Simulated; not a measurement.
## Band gap of AlAs (honeycomb monolayer) from density functionals to GW

Aim: the gap of AlAs (honeycomb monolayer) at several levels of theory on one structure, with the time that each takes.

Main program and level: unnamed code; density functionals, hybrids and G0W0, plane waves, PAW.

Most raw output is cut from this account.

In doubt: masses and optical values from hybrid runs of this build are listed as unsure (step 8), which bears on the screening that GW takes from such a start.

## 1. Set-up

The cell holds 2 atoms: 1 Al and 1 As. Cell: a = 4.057 Å, b = 4.057 Å, c = 24.100 Å, α = 90.0°, β = 90.0°, γ = 120.0°. Vacuum lies along c.

The structure was relaxed with PBE. The runs that relaxed it are not among those shown. The Coulomb interaction is cut off across the vacuum.

## 2. PBE on the 6×6×1 mesh

Levels along a band path, at the cheap level, show where the edges lie and whether the meshes to come will hold them.

This step: DFT, PBE, plane waves, PAW; PAW set soft_1.

File input.yaml:

```yaml
crystal:
  lattice:
    - [4.0571401681, 0.0, 0.0]
    - [-2.0285700841, 3.5135864523, 0.0]
    - [0.0, 0.0, 24.1]
  atoms:
    - { symbol: Al, position: [0.3333333333, 0.6666666667, 0.4909460612] }
    - { symbol: As, position: [0.6666666667, 0.3333333333, 0.5090539388] }
  periodic: [true, true, false]
kpoints:
  mp_grid: { grid: [6, 6, 1] }
  band_path:
    path:
      - [0, 0, 0]
      - [0.5, 0, 0]
      - [0.3333333333333, 0.3333333333333, 0]
      - [0, 0, 0]
    npoints: 10
hamiltonian:
  xc: pbe
  pseudopotentials: { kind: paw, paw: { folder: soft_1 } }
scf:
  occupations: { method: fermi_dirac, width: 0.02 }
  n_extra_bands: 4
output:
  eigenvalues: true
  write_density: true
  write_potential: true
  elf: true
  volumetric_format: npy
```

Command:

```console
$ dft run input.yaml --threads 8 --pin off --max-ram 17510MiB --backend cpu --events-out ev --progress --plain --runs-dir out
```

Run time: 1.7 s. Hardware: 8 threads of Arm Neoverse V1, shared host; peak memory 0.58 GiB.

This step gave:

```yaml
filled_bands: 9
gap: 1.698 eV
valence_top_at: K
conduction_bottom_at: Γ
least_direct_gap: 2.160 eV
cell_height: 24.1 Å
thickness_between_outer_atoms: 0.4364 Å
ionisation_potential_top_face: 5.581 eV
electron_affinity_top_face: 3.883 eV
```

The gap is indirect, with the least direct gap 0.46 eV higher.

## 3. PBE+SOC on the 6×6×1 mesh

The many-body steps leave out spin-orbit coupling, so its effect is taken from a two-component run, with twice the bands.

This step: DFT, PBE with spin-orbit coupling, plane waves, PAW; PAW set soft_1.

input.yaml, the sections that differ from step 2:

```yaml
hamiltonian:
  xc: pbe
  pseudopotentials: { kind: paw_fr, paw: { folder: soft_1 } }
scf:
  occupations: { method: fixed }
  n_extra_bands: 8
magnetization:
  noncollinear: true
  spin_orbit: true
output:
  eigenvalues: true
# crystal, kpoints: as in step 2
```

Elapsed: 8.8 s, on 8 threads; peak memory 1.3 GiB.

This step gave:

```
filled bands                    : 18
gap                             : 1.699 eV
valence top at                  : K
conduction bottom at            : Γ
least direct gap                : 2.151 eV
cell height                     : 24.1 Å
thickness between outer atoms   : 0.4364 Å
ionisation potential (top face) : 5.579 eV
electron affinity (top face)    : 3.881 eV
```

The gap is that of PBE.

## 4. r2SCAN on the 6×6×1 mesh

r2SCAN sits between gradient functionals and hybrids in what it does to gaps, at little more than semilocal cost.

This step: DFT, r2SCAN, plane waves, PAW; PAW set soft_1.

input.yaml, the sections that differ from step 3:

```yaml
kpoints:
  mp_grid: { grid: [6, 6, 1] }
  band_path:
    path: [[0.0, 0.0, 0.0], [0.5, 0.0, 0.0], [0.3333333333, 0.3333333333, 0.0]]
    npoints: 1
hamiltonian:
  xc: r2scan
  pseudopotentials: { kind: paw, paw: { folder: soft_1 } }
scf:
  occupations: { method: fixed }
  n_extra_bands: 4
# crystal, output: as in step 3
# magnetization: removed
```

The job ended after 2.6 s (8 threads; peak memory 1.1 GiB).

Numbers from this step:

- gap: 2.248 eV
- valence top at: K
- conduction bottom at: Γ
- least direct gap: 2.480 eV
- ionisation potential (top face): 5.843 eV
- electron affinity (top face): 3.596 eV

The gap stands +0.55 eV against PBE.

## 5. HSE06 on the 3×3×1 mesh

The screened hybrid is the usual rung above semilocal functionals: a quarter of exact exchange, cut off beyond a few ångström.

This step: DFT, HSE06, plane waves, PAW; PAW set soft_1.

Edit input.yaml of step 4 so:

```diff
@@ -10,3 +10,3 @@
 kpoints:
-  mp_grid: { grid: [6, 6, 1] }
+  mp_grid: { grid: [3, 3, 1] }
   band_path:
@@ -15,3 +15,3 @@
 hamiltonian:
-  xc: r2scan
+  xc: hse06
   pseudopotentials: { kind: paw, paw: { folder: soft_1 } }
@@ -20,2 +20,3 @@
   n_extra_bands: 4
+  convergence: { dr2_threshold: 1.0e-10 }
 output:
```

Run time: 8.3 s. Hardware: 8 threads; peak memory 0.85 GiB.

This step gave:

- gap: 2.541 eV
- valence top at: K
- conduction bottom at: Γ
- least direct gap: 2.826 eV
- ionisation potential (top face): 6.016 eV
- electron affinity (top face): 3.476 eV

The gap stands +0.84 eV against PBE.

## 6. PBE0 on the 3×3×1 mesh

PBE0 differs from HSE06 by long-range exchange, so the pair shows what that tail is worth.

This step: DFT, PBE0, plane waves, PAW; PAW set soft_1.

Edit input.yaml of step 5 so:

```diff
@@ -15,3 +15,3 @@
 hamiltonian:
-  xc: hse06
+  xc: pbe0
   pseudopotentials: { kind: paw, paw: { folder: soft_1 } }
@@ -20,3 +20,2 @@
   n_extra_bands: 4
-  convergence: { dr2_threshold: 1.0e-10 }
 output:
```

Wall time 8.6 s (8 threads); peak memory 0.85 GiB; 48 s of CPU time.

Numbers from this step:

| Quantity | Value |
| --- | --- |
| gap | 3.249 eV |
| valence top at | K |
| conduction bottom at | Γ |
| least direct gap | 3.532 eV |
| ionisation potential (top face) | 6.377 eV |
| electron affinity (top face) | 3.128 eV |

The gap stands +1.55 eV against PBE.

## 7. G0W0@PBE, 6×6×1 mesh, 666 empty bands, screening to 90 eV, PAW set soft_1 files

Now the one-shot GW correction: screening in the RPA, then the self-energy of the levels asked for. This step takes PAW set soft_1 files.

This step: G0W0 on PBE, plane waves, PAW; PAW set soft_1.

File input.yaml:

```yaml
crystal:
  lattice:
    - [4.0571401681, 0.0, 0.0]
    - [-2.0285700841, 3.5135864523, 0.0]
    - [0.0, 0.0, 24.1]
  atoms:
    - { symbol: Al, position: [0.3333333333, 0.6666666667, 0.4909460612] }
    - { symbol: As, position: [0.6666666667, 0.3333333333, 0.5090539388] }
  periodic: [true, true, false]
kpoints:
  mp_grid: { grid: [6, 6, 1] }
hamiltonian:
  xc: pbe
  pseudopotentials: { kind: paw, paw: { folder: soft_1 } }
scf:
  occupations: { method: fixed }
  convergence: { dr2_threshold: 1.0e-10 }
gw:
  n_empty_bands: 666
  ecut_chi: 90.0
  qp_bands: [v2, c2]
  qp_kpoints: band_edges
  screening: { model: contour_deformation }
```

The job ended after 4.6 min (8 threads; peak memory 12 GiB; 35 min of CPU time).

This step gave:

* bands summed: 675
* plane waves in the screening matrix: 679
* G0W0 gap on the mesh: 3.178 eV
* k of the valence top: 0.3333, 0.3333, 0
* k of the conduction bottom: 0, 0, 0
* starting gap on the mesh: 1.698 eV
* least direct G0W0 gap on the computed points: 3.409 eV

The gap on the mesh goes from 1.70 eV to 3.18 eV, a correction of +1.48 eV. Between the two edge states, bare exchange in place of the xc potential would open the gap by 5.77 eV, and correlation takes back 4.29 eV.

## 8. G0W0@HSE06, 6×6×1 mesh, 309 empty bands, screening to 54 eV, PAW set soft_1 files

One-shot GW remembers its start. Another functional's orbitals and levels show by how much. Bands and cutoff are not those of the step before, so part of the change comes from them.

This step: G0W0 on HSE06, plane waves, PAW; PAW set soft_1.

input.yaml, the sections that differ from step 7:

```yaml
hamiltonian:
  xc: hse06
  pseudopotentials: { kind: paw, paw: { folder: soft_1 } }
scf:
  occupations: { method: fixed }
gw:
  n_empty_bands: 309
  ecut_chi: 54.0
  qp_bands: [v2, c2]
  qp_kpoints: band_edges
  screening: { model: contour_deformation }
# crystal, kpoints: as in step 7
```

Run time: 2.9 min. Hardware: 8 threads; peak memory 2.1 GiB.

This step gave:

```
bands summed                                 : 318
plane waves in the screening matrix          : 335
G0W0 gap on the mesh                         : 3.700 eV
k of the valence top                         : 0.3333, 0.3333, 0
k of the conduction bottom                   : 0, 0, 0
starting gap on the mesh                     : 2.513 eV
least direct G0W0 gap on the computed points : 3.803 eV
```

Against the run with 6×6×1 mesh, 666 empty bands, screening to 90 eV, PAW set soft_1 files on PBE, the gap moves by +0.52 eV, while the start moved by +0.81 eV.

## 9. Gap and cost by level

Times are wall times on 8 threads of Arm Neoverse V1, shared host, good to a factor of about two. G0W0 rows are gaps on the mesh, lowered by the amount that the mesh misses the start's edges, a rough step that assumes the same correction there, and left as they are where G0W0 moved an edge. Each GW time includes its own self-consistent start, and the row with a band path holds that path's cost.

| level | mesh | empty bands, cutoff | gap (eV) | least direct gap (eV) | time |
| --- | --- | --- | --- | --- | --- |
| PBE | 6×6×1 | - | 1.70 | 2.16 | 1.7 s |
| PBE+SOC | 6×6×1 | - | 1.70 | 2.15 | 8.8 s |
| r2SCAN | 6×6×1 | - | 2.25 | 2.48 | 2.6 s |
| HSE06 | 3×3×1 | - | 2.54 | 2.83 | 8.3 s |
| PBE0 | 3×3×1 | - | 3.25 | 3.53 | 8.6 s |
| G0W0@PBE | 6×6×1 | 666, 90 eV | 3.18 | - | 4.6 min |
| G0W0@HSE06 | 6×6×1 | 309, 54 eV | 3.70 | - | 2.9 min |

## 10. Summary of results

```json
{"PBE": "1.70 eV", "PBE+SOC": "1.70 eV", "r2SCAN": "2.25 eV", "HSE06": "2.54 eV", "PBE0": "3.25 eV", "G0W0@PBE": "3.18 eV (675 bands)", "G0W0@HSE06": "3.70 eV (318 bands)", "how G0W0 is read": "gap on the mesh, lowered by the amount that the mesh misses the start's edges, a rough step that assumes the same correction there", "known limits": "not at the basis limit; coarse mesh for a sheet; no spin-orbit coupling"}
```

In words: The lowest rung within 0.25 eV of G0W0@PBE is PBE0 (3.25 eV), though that yardstick moves with the start of G0W0. Of the functionals, PBE0 lies nearest G0W0@PBE (+0.07 eV), at 0.031 times its time. The G0W0 values span 0.52 eV over their starting points, which themselves span 0.81 eV; the highest and lowest are at different counts of bands, so the spread is not like for like. PBE0 lies 0.71 eV above HSE06, from the long-range exchange that HSE06 screens away. Spin-orbit coupling changes the PBE gap by +0.0004 eV; only rows marked SOC hold it. The G0W0 rows differ in bands and cutoff, so their differences hold a basis part of either sign. Bands and cutoff are finite, so the gap is not at the basis limit. The miss can reach some tenths of an eV and take either sign; the mesh is an error of its own. The mesh in the plane is coarse for a sheet; gap and any exciton binding can still move on denser ones.

[Paths, hosts, dates, memory and timing lines, banners, echoed tables and standing remarks are left out of the program output.]

[Logs are printed without paths, hosts, clocks, repeated set-up lines and the standing remarks that a program may print on its own settings, such as how far it seeks lower states.]

[Runs of the session that timed out or met a known fault of the program may be left out.]

[Cells called generated may have been cut or substituted from an entry of the Crystallography Open Database or the Materials Project.]

[Hosts, paths, dates, database ids (printed as entryN), source tags and the programs' standing remarks are cut or masked in the printed files.]
